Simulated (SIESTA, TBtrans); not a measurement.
# Green-function transport: 1,4-benzenediamine between adatoms on two Cu(111) faces, 3 x 3 cell, part 2 of 3

Aim: how much does the transmission of 1,4-benzenediamine between adatoms on two Cu(111) faces, 3 x 3 cell hang on the level of theory, and what does each level cost? The current runs along the third cell vector; the first and last atoms are layers of the leads.

SIESTA 5.4.2 and TBtrans 5.4.2; PBE, numerical atomic orbitals (DZP), PseudoDojo norm-conserving files converted to PSML; other levels are named step by step (the session's first sound run).

So far. Step 2 (One principal layer of the lead): SIESTA lists orbital radii in bohr. The longest on the lead's atoms, 6.29 bohr, is 3.33 Å, so two such orbitals overlap up to 6.66 Å; the nearest atoms of layers two apart are 8.54 Å apart. The projectors of the pseudopotentials let the Hamiltonian reach a little farther than the overlap.

In doubt: a PseudoDojo file used here is known to give poor structures and forces, which bears on pressures, cells, forces and phonons.

### Step 3. The junction at zero bias, case PBE, DZP

This step: PBE, numerical atomic orbitals (DZP), PseudoDojo norm-conserving files converted to PSML; periodic run of the junction (SIESTA 5.4.2).

The junction runs as a periodic cell, and its Hamiltonian is saved for the transmission.

Input file DEV.fdf:

```
SystemLabel DEV
NumberOfAtoms 90
NumberOfSpecies 4
%block ChemicalSpeciesLabel
  1 29 Cu
  2 1 H
  3 7 N
  4 6 C
%endblock ChemicalSpeciesLabel
LatticeConstant 1.0 Ang
%block LatticeVectors
  7.721606 0.000000 0.000000
  3.860803 6.687107 0.000000
  0.000000 0.000000 27.217942
%endblock LatticeVectors
AtomicCoordinatesFormat Ang
%block AtomicCoordinatesAndAtomicSpecies
  0.000000 0.000000 1.050777 1
  1.286934 2.229036 1.050777 1
  2.573869 4.458071 1.050777 1
  2.573869 0.000000 1.050777 1
  3.860803 2.229036 1.050777 1
  5.147737 4.458071 1.050777 1
  5.147737 0.000000 1.050777 1
  6.434672 2.229036 1.050777 1
  7.721606 4.458071 1.050777 1
  1.286934 0.743012 3.152332 1
  2.573869 2.972048 3.152332 1
  3.860803 5.201083 3.152332 1
  3.860803 0.743012 3.152332 1
  5.147737 2.972048 3.152332 1
  6.434672 5.201083 3.152332 1
  6.434672 0.743012 3.152332 1
  7.721606 2.972048 3.152332 1
  9.008540 5.201083 3.152332 1
  2.573869 1.486024 5.253887 1
  3.860803 3.715059 5.253887 1
  5.147737 5.944095 5.253887 1
  5.147737 1.486024 5.253887 1
  6.434672 3.715059 5.253887 1
  7.721606 5.944095 5.253887 1
  7.721606 1.486024 5.253887 1
  9.008540 3.715059 5.253887 1
  10.295475 5.944095 5.253887 1
  3.860803 2.229036 7.145287 1
  3.854158 0.554518 8.588202 2
  5.314317 1.397561 8.588203 2
  4.338640 1.401418 8.867954 3
  4.139411 1.746483 10.209241 4
  5.936891 2.930764 10.358959 2
  2.215076 0.781914 10.358961 2
  5.026984 2.606877 10.856089 4
  2.950510 1.407992 10.856090 4
  4.771094 3.050080 12.158741 4
  2.694620 1.851195 12.158742 4
  5.506525 3.676159 12.655870 2
  1.784713 1.527309 12.655872 2
  3.582193 2.711589 12.805591 4
  3.382965 3.056653 14.146879 3
  3.867446 3.903553 14.426630 2
  2.407288 3.060510 14.426630 2
  3.860803 2.229036 15.869545 1
  1.286934 0.743012 17.760945 1
  2.573869 2.972048 17.760945 1
  3.860803 5.201083 17.760945 1
  3.860803 0.743012 17.760945 1
  5.147737 2.972048 17.760945 1
  6.434672 5.201083 17.760945 1
  6.434672 0.743012 17.760945 1
  7.721606 2.972048 17.760945 1
  9.008540 5.201083 17.760945 1
  2.573869 1.486024 19.862500 1
  3.860803 3.715059 19.862500 1
  5.147737 5.944095 19.862500 1
  5.147737 1.486024 19.862500 1
  6.434672 3.715059 19.862500 1
  7.721606 5.944095 19.862500 1
  7.721606 1.486024 19.862500 1
  9.008540 3.715059 19.862500 1
  10.295475 5.944095 19.862500 1
  0.000000 0.000000 21.964055 1
  1.286934 2.229036 21.964055 1
  2.573869 4.458071 21.964055 1
  2.573869 0.000000 21.964055 1
  3.860803 2.229036 21.964055 1
  5.147737 4.458071 21.964055 1
  5.147737 0.000000 21.964055 1
  6.434672 2.229036 21.964055 1
  7.721606 4.458071 21.964055 1
  1.286934 0.743012 24.065610 1
  2.573869 2.972048 24.065610 1
  3.860803 5.201083 24.065610 1
  3.860803 0.743012 24.065610 1
  5.147737 2.972048 24.065610 1
  6.434672 5.201083 24.065610 1
  6.434672 0.743012 24.065610 1
  7.721606 2.972048 24.065610 1
  9.008540 5.201083 24.065610 1
  2.573869 1.486024 26.167165 1
  3.860803 3.715059 26.167165 1
  5.147737 5.944095 26.167165 1
  5.147737 1.486024 26.167165 1
  6.434672 3.715059 26.167165 1
  7.721606 5.944095 26.167165 1
  7.721606 1.486024 26.167165 1
  9.008540 3.715059 26.167165 1
  10.295475 5.944095 26.167165 1
%endblock AtomicCoordinatesAndAtomicSpecies
XC.Functional GGA
XC.Authors PBE
PAO.BasisSize DZP
PAO.EnergyShift 0.01 Ry
PAO.SplitNorm 0.15
Mesh.Cutoff 300 Ry
ElectronicTemperature 300 K
Spin non-polarized
MaxSCFIterations 200
SCF.MustConverge true
SCF.DM.Tolerance 0.0001
SCF.H.Tolerance 0.001 eV
SCF.Mixer.Method Pulay
SCF.Mixer.Weight 0.05
SCF.Mixer.History 10
WriteMullikenPop 1
%block kgrid.MonkhorstPack
  4 0 0 0.0
  0 4 0 0.0
  0 0 2 0.0
%endblock kgrid.MonkhorstPack
%block TS.Elecs
  Left
  Right
%endblock TS.Elecs
%block TS.Elec.Left
  HS ELEC.TSHS
  chemical-potential Left
  semi-inf-direction -A3
  electrode-position 1
  bulk false
  Eta 0.0001 eV
  Out-of-core true
  tbt.Out-of-core false
%endblock TS.Elec.Left
%block TS.Elec.Right
  HS ELEC.TSHS
  chemical-potential Right
  semi-inf-direction +A3
  electrode-position end -1
  bulk false
  Eta 0.0001 eV
  Out-of-core true
  tbt.Out-of-core false
%endblock TS.Elec.Right
%block TS.ChemPots
  Left
  Right
%endblock TS.ChemPots
%block TS.ChemPot.Left
  mu V/2
  contour.eq
    begin
      C-Left
      T-Left
    end
%endblock TS.ChemPot.Left
%block TS.Contour.C-Left
  part circle
  from -130.0 eV + V/2 to -10 kT + V/2
  points 40
  method g-legendre
%endblock TS.Contour.C-Left
%block TS.Contour.T-Left
  part tail
  from prev to inf
  points 10
  method g-fermi
%endblock TS.Contour.T-Left
%block TS.ChemPot.Right
  mu -V/2
  contour.eq
    begin
      C-Right
      T-Right
    end
%endblock TS.ChemPot.Right
%block TS.Contour.C-Right
  part circle
  from -130.0 eV - V/2 to -10 kT - V/2
  points 40
  method g-legendre
%endblock TS.Contour.C-Right
%block TS.Contour.T-Right
  part tail
  from prev to inf
  points 10
  method g-fermi
%endblock TS.Contour.T-Right
TS.Elecs.Neglect.Principal true
TS.Contours.Eq.Pole 2.5 eV
%block TS.Contours.nEq
  neq
%endblock TS.Contours.nEq
%block TS.Contour.nEq.neq
  part line
  from -|V|/2 - 5 kT to |V|/2 + 5 kT
  delta 0.02 eV
  method mid-rule
%endblock TS.Contour.nEq.neq
SaveElectrostaticPotential true
DM.UseSaveDM true
SolutionMethod diagon
TS.HS.Save true
```

The run is started by

```
$ OMP_NUM_THREADS=1 mpirun -n 4 siesta DEV.fdf > dzp.scf0.out
```

Output:

```text
[set-up: chosen lines alone; mixer, timer, moment and ruler lines and repeats of a warning are left out throughout]
                           *  WELCOME TO SIESTA  *
reinit: Reading from file DEV.fdf
reinit: System Label: DEV
Semicore shell(s) with  8 electrons included in the valence for Cu
# WARNING: This information might be incomplete!
siesta: System type = bulk
initatomlists: Number of atoms, orbitals, and projectors:     90  1550  1436
redata: Spin configuration                          = none
redata: Mesh Cutoff                                 =   300.0000 Ry
redata: Max. number of SCF Iter                     =      200
Total number of electrons:  1448.000000
siesta: k-grid: Number of k-points = 23
Attempting to read DM from file... Failed...
InitMesh: MESH = 72 x 72 x 288 = 1492992
InitMesh: Mesh cutoff (required, used) =   300.000   309.440 Ry
[...]
iscf     Eharris(eV)        E_KS(eV)     FreeEng(eV)     dDmax    Ef(eV) dHmax(eV)
   scf:    1  -363525.997363  -376836.232423  -376836.691290  5.612643  3.300113253.792216
   scf:    2  -264698.515795  -349233.325312  -349233.428891  6.080317  1.415889542.231265
   scf:    3  -367177.166222  -381283.394689  -381283.613507  2.832385  0.537831150.593292
   scf:    4  -382343.739161  -382814.743501  -382814.831184  0.276204 -0.277409 32.295615
   scf:    5  -383209.678924  -383038.830234  -383038.937622  0.205386 -0.707978 17.178362
   scf:    6  -383297.642540  -383286.303456  -383286.387900  0.659868 -1.891032 27.405399
   scf:    7  -383392.496129  -383349.259743  -383349.323748  0.157856 -2.088144 13.573879
   scf:    8  -383376.898501  -383365.513301  -383365.572836  0.057345 -2.128695  6.176647
   scf:    9  -383355.983830  -383370.500771  -383370.574786  0.072289 -2.052917  8.042450
   scf:   10  -383372.112040  -383371.514176  -383371.597697  0.034258 -1.966080  7.183560
   scf:   11  -383373.684400  -383375.451778  -383375.530987  0.033362 -1.887289  1.407240
   scf:   12  -383372.196500  -383374.278710  -383374.359043  0.041601 -1.787404  4.006096
   scf:   13  -383376.005955  -383375.684341  -383375.764693  0.013841 -1.804244  0.825979
   scf:   14  -383375.687322  -383375.764884  -383375.846934  0.011568 -1.785786  0.570957
   scf:   15  -383375.679243  -383375.754523  -383375.838108  0.005791 -1.771877  0.733868
   scf:   16  -383375.814316  -383375.806553  -383375.890115  0.004565 -1.766480  0.132301
   scf:   17  -383375.771813  -383375.797088  -383375.880711  0.006709 -1.760088  0.455404
   scf:   18  -383375.815122  -383375.813542  -383375.897102  0.003230 -1.763428  0.079870
   scf:   19  -383375.809425  -383375.812902  -383375.896565  0.001944 -1.764463  0.133790
   scf:   20  -383375.812960  -383375.814637  -383375.898550  0.004462 -1.771785  0.078312
   scf:   21  -383375.815121  -383375.815120  -383375.899102  0.000913 -1.772200  0.009802
   scf:   22  -383375.815173  -383375.815148  -383375.899141  0.000306 -1.773236  0.008793
   scf:   23  -383375.815215  -383375.815187  -383375.899215  0.000923 -1.775624  0.005713
   scf:   24  -383375.815185  -383375.815192  -383375.899263  0.000985 -1.777832  0.004318
   scf:   25  -383375.815192  -383375.815192  -383375.899266  0.000136 -1.778179  0.004082
   scf:   26  -383375.815193  -383375.815194  -383375.899269  0.000219 -1.778719  0.001852
   scf:   27  -383375.815191  -383375.815193  -383375.899269  0.000061 -1.778823  0.001178
   scf:   28  -383375.815212  -383375.815202  -383375.899271  0.000088 -1.778812  0.000628
SCF Convergence by DM+H criterion
max |DM_out - DM_in|         :     0.0000880656
max |H_out - H_in|      (eV) :     0.0006279326
SCF cycle converged after 28 iterations
[...]
siesta: E_KS(eV) =          -383375.8152
[...]
Max    1.045515    constrained
[...]
[... cut ...]
[...]
siesta: Final energy (eV):
siesta:  Band Struct. =  -53133.178878
siesta:       Kinetic =  176274.604845
siesta:       Hartree = 1039105.219874
siesta:         Edftu =       0.000000
siesta:       Eso     =       0.000000
siesta:    Ext. field =       0.000000
siesta:         Exch. =  -45118.964488
siesta:         Corr. =   -2405.460005
siesta:     Bulk bias =       0.000000
siesta:   Exch.-corr. =  -47524.424493
siesta:  Ion-electron =-2258424.750389
siesta:       Ion-ion =  707193.534961
siesta:       Ekinion =       0.000000
siesta: D3 dispersion =       0.000000
siesta:         Total = -383375.815202
siesta:         Fermi =      -1.778812
[...]
WARNING: BASIS_ENTHALPY and BASIS_HARRIS_ENTHALPY files are deprecated. They will be removed in future releases.
[...]
dhscf: Vacuum level (max, mean) =    1.545323    1.047465 eV
[...]
Job completed
Job completed
```

It took 44 min on 4 MPI ranks of Arm Neoverse V1, shared host; peak memory 1.7 GiB.

Numbers from this step:

* free energy: -383375.8993 eV
* Fermi energy: -1.779 eV
* orbitals: 1550

This run is periodic; the leads' self-energies come in only at the next step. The largest force on an atom between the electrode layers is 1.2 eV/Å, so this geometry lies well off its minimum at this level.

### Step 4. Transmission at zero bias, case PBE, DZP

This step: PBE, numerical atomic orbitals (DZP), PseudoDojo norm-conserving files converted to PSML; Hamiltonian of the periodic cell between leads' self-energies (TBtrans 5.4.2).

T(E) comes from the Green function of the saved Hamiltonian with both leads attached, energy by energy.

Input file TBT.fdf:

```
TS.Voltage 0 eV
TBT.HS DEV.TSHS
%block TBT.k
  4 0 0 0.0
  0 4 0 0.0
  0 0 1 0.0
%endblock TBT.k
%block TBT.Contour.line
  from -1.02 eV to 1.02 eV
  delta 0.04 eV
  method mid-rule
%endblock TBT.Contour.line
TBT.T.Bulk true
TBT.DOS.Gf true
TBT.T.Eig 3
TBT.Elecs.Eta 0.0001 eV
%include DEV.fdf
```

The run is started by

```
$ OMP_NUM_THREADS=1 mpirun -n 4 tbtrans TBT.fdf > dzp.tbt0.out
```

Output:

```text
[set-up: chosen lines alone; mixer, timer, moment and ruler lines and repeats of a warning are left out throughout]
                           *  WELCOME TO TBtrans  *
reinit: Reading from file TBT.fdf
reinit: System Label: DEV
tbt: Number of transport k-points = 10
tbt: Electronic temperature (reference)             =  300.0000 K
tbt: No applied bias
tbt:           >> Electrodes <<
tbt: >> Left
tbt:   Chemical shift                               =    0.000000 eV
tbt:   Electronic temperature                       =  300.000000 K
tbt:   Electrode self-energy imaginary Eta          =  0.1000E-03 eV
tbt: >> Right
tbt:   Chemical shift                               =    0.000000 eV
tbt:   Electronic temperature                       =  300.000000 K
tbt:   Electrode self-energy imaginary Eta          =  0.1000E-03 eV
ts:              >> TBtrans contour <<
 Left principal cell is perfect!
 Right principal cell is perfect!
Region (36): [A]-device
  [ 28 -- 63 ]
  [ 1 -- 27 ]
  [ 28 -- 36 ]
  [ 64 -- 90 ]
  [ 45 -- 63 ]
Region (3): [TRI] device region
tbt: [memory] sum of electrode and sparse: 59.044 MB
tbt: Estimated file size of DEV.TBT.nc: 3.042 MB
[...]
Currents (ensure entire Fermi function window):
Left -> Right, V [V] / I [A]:  0.00000     V /  0.00000     A
Left -> Right, V [V] / P [W]:  0.00000     V /  0.00000     W
```

The job ended after 29 min (4 MPI ranks; peak memory 0.68 GiB).

This step gave:

```yaml
transmission_at_the_fermi_level: 0.007267
open_channels_of_the_lead: 7.310
conductance: 0.01024 G₀
```

One spin. The transmission by energy, zero at the Fermi level:

energy (eV), transmission and a bar:
```
   -1.000     0.0364 #################
   -0.920     0.0332 ################
   -0.800     0.0561 ############################
   -0.760     0.0597 ##############################
   -0.720     0.0455 ######################
   -0.600     0.0183 #######
   -0.520     0.0171 #######
   -0.440     0.0169 #######
   -0.320     0.0177 #######
   -0.240     0.0192 ########
   -0.160     0.0240 ###########
   -0.080     0.0378 ##################
   -0.040     0.0105 ###
    0.000     0.0073 #
    0.040     0.0068 #
    0.160     0.0068 #
    0.240     0.0071 #
    0.320     0.0074 #
    0.440     0.0080 ##
    0.520     0.0085 ##
    0.600     0.0091 ##
    0.720     0.0101 ###
    0.800     0.0108 ###
    0.920     0.0047 
    1.000     0.0054
```

At the mean Fermi level; k in fractions of b1, b2. Transmission by k:

```tsv
k1	k2	weight	t
-0.25	3.12e-18	0.125	0.001504
0	0	0.0625	1.54e-4
0.5	-6.25e-18	0.0625	0.01141
-0.25	0.25	0.125	0.0123
0	0.25	0.125	0.002628
0.25	0.25	0.125	0.001869
0.5	0.25	0.125	0.0125
-0.25	0.5	0.125	0.01093
0	0.5	0.0625	0.01064
0.5	0.5	0.0625	0.01062
```

One spin. Table of open channels of the lead by energy, zero at the Fermi level:

energy (eV), open channels of the lead and a bar from the least value:
```
   -1.000       5.69 
   -0.960       5.69 
   -0.880       5.81 ##
   -0.840       5.81 ##
   -0.800       5.81 ##
   -0.720       5.81 ##
   -0.680       5.81 ##
   -0.640       5.81 ##
   -0.560       6.56 #############
   -0.520       6.56 #############
   -0.440       6.56 #############
   -0.400       6.56 #############
   -0.360       6.56 #############
   -0.280       7.31 ########################
   -0.240       7.68 ##############################
   -0.200       7.68 ##############################
   -0.120       7.68 ##############################
   -0.080       7.31 ########################
   -0.040       7.31 ########################
    0.000       7.31 ########################
    0.040       7.31 ########################
    0.080       7.31 ########################
    0.120       7.31 ########################
    0.200       7.31 ########################
    0.240       7.31 ########################
    0.280       7.31 ########################
    0.360       7.31 ########################
    0.400       7.31 ########################
    0.440       7.31 ########################
    0.520       7.31 ########################
    0.560       7.31 ########################
    0.640       7.31 ########################
    0.680       7.31 ########################
    0.720       7.31 ########################
    0.800       7.31 ########################
    0.840       7.30 ########################
    0.880       7.31 ########################
    0.960       7.31 ########################
    1.000       7.31 ########################
```

Eigenchannel transmission against energy, zero at the Fermi level:

```tsv
energy (eV)	channel 1	channel 2	channel 3
-1.000	0.0363	2.3e-6	2.6e-7
-0.960	0.0325	2.3e-6	2.5e-7
-0.880	0.0366	2.4e-6	2.4e-7
-0.840	0.0447	2.5e-6	2.4e-7
-0.800	0.0561	2.5e-6	2.4e-7
-0.720	0.0455	2.7e-6	2.4e-7
-0.680	0.0276	2.8e-6	2.4e-7
-0.640	0.0205	2.9e-6	2.4e-7
-0.560	0.0174	3.3e-6	2.6e-7
-0.520	0.0171	3.5e-6	2.8e-7
-0.440	0.0169	4.0e-6	3.1e-7
-0.400	0.0170	4.3e-6	3.4e-7
-0.360	0.0173	4.6e-6	3.6e-7
-0.280	0.0182	5.3e-6	4.3e-7
-0.240	0.0192	5.8e-6	4.7e-7
-0.200	0.0208	6.3e-6	5.0e-7
-0.120	0.0335	7.6e-6	5.7e-7
-0.080	0.0378	8.4e-6	6.2e-7
-0.040	0.0105	9.1e-6	7.3e-7
0.000	0.00726	9.6e-6	8.4e-7
0.040	0.00676	9.9e-6	9.5e-7
0.080	0.00670	1.0e-5	1.0e-6
0.120	0.00674	1.1e-5	1.0e-6
0.200	0.00692	1.3e-5	1.1e-6
0.240	0.00704	1.4e-5	1.1e-6
0.280	0.00718	1.6e-5	1.1e-6
0.360	0.00751	1.9e-5	1.3e-6
0.400	0.00771	2.2e-5	1.4e-6
0.440	0.00792	2.4e-5	1.5e-6
0.520	0.00842	3.1e-5	1.9e-6
0.560	0.00871	3.5e-5	2.1e-6
0.640	0.00935	4.6e-5	2.7e-6
0.680	0.00970	5.4e-5	3.1e-6
0.720	0.0101	6.3e-5	3.6e-6
0.800	0.0107	8.9e-5	4.9e-6
0.840	0.00938	1.1e-4	4.9e-6
0.880	0.00444	1.1e-4	9.2e-6
0.960	0.00486	1.3e-4	7.0e-6
1.000	0.00520	1.6e-4	6.9e-6
```

The conductance is 0.0102 G0. That is a thermal mean; T at the Fermi level itself gives 0.00727 G0. By hand: With G0 = 2e²/h = 77.48 µS, G = 0.0102 × 77.48 µS = 0.794 µS, a resistance of 1.26 MΩ a cell.

(Part 2 of 3 ends here.)

[Logs are printed without paths, hosts, clocks, repeated set-up lines and the standing remarks that a program may print on its own settings, such as how far it seeks lower states.]

[Hosts, paths, dates, database ids (printed as entryN), source tags and the programs' standing remarks are cut or masked in the printed files.]

[The hand estimate by Mott's formula is printed only where it lies within 25 % of the full integral.]
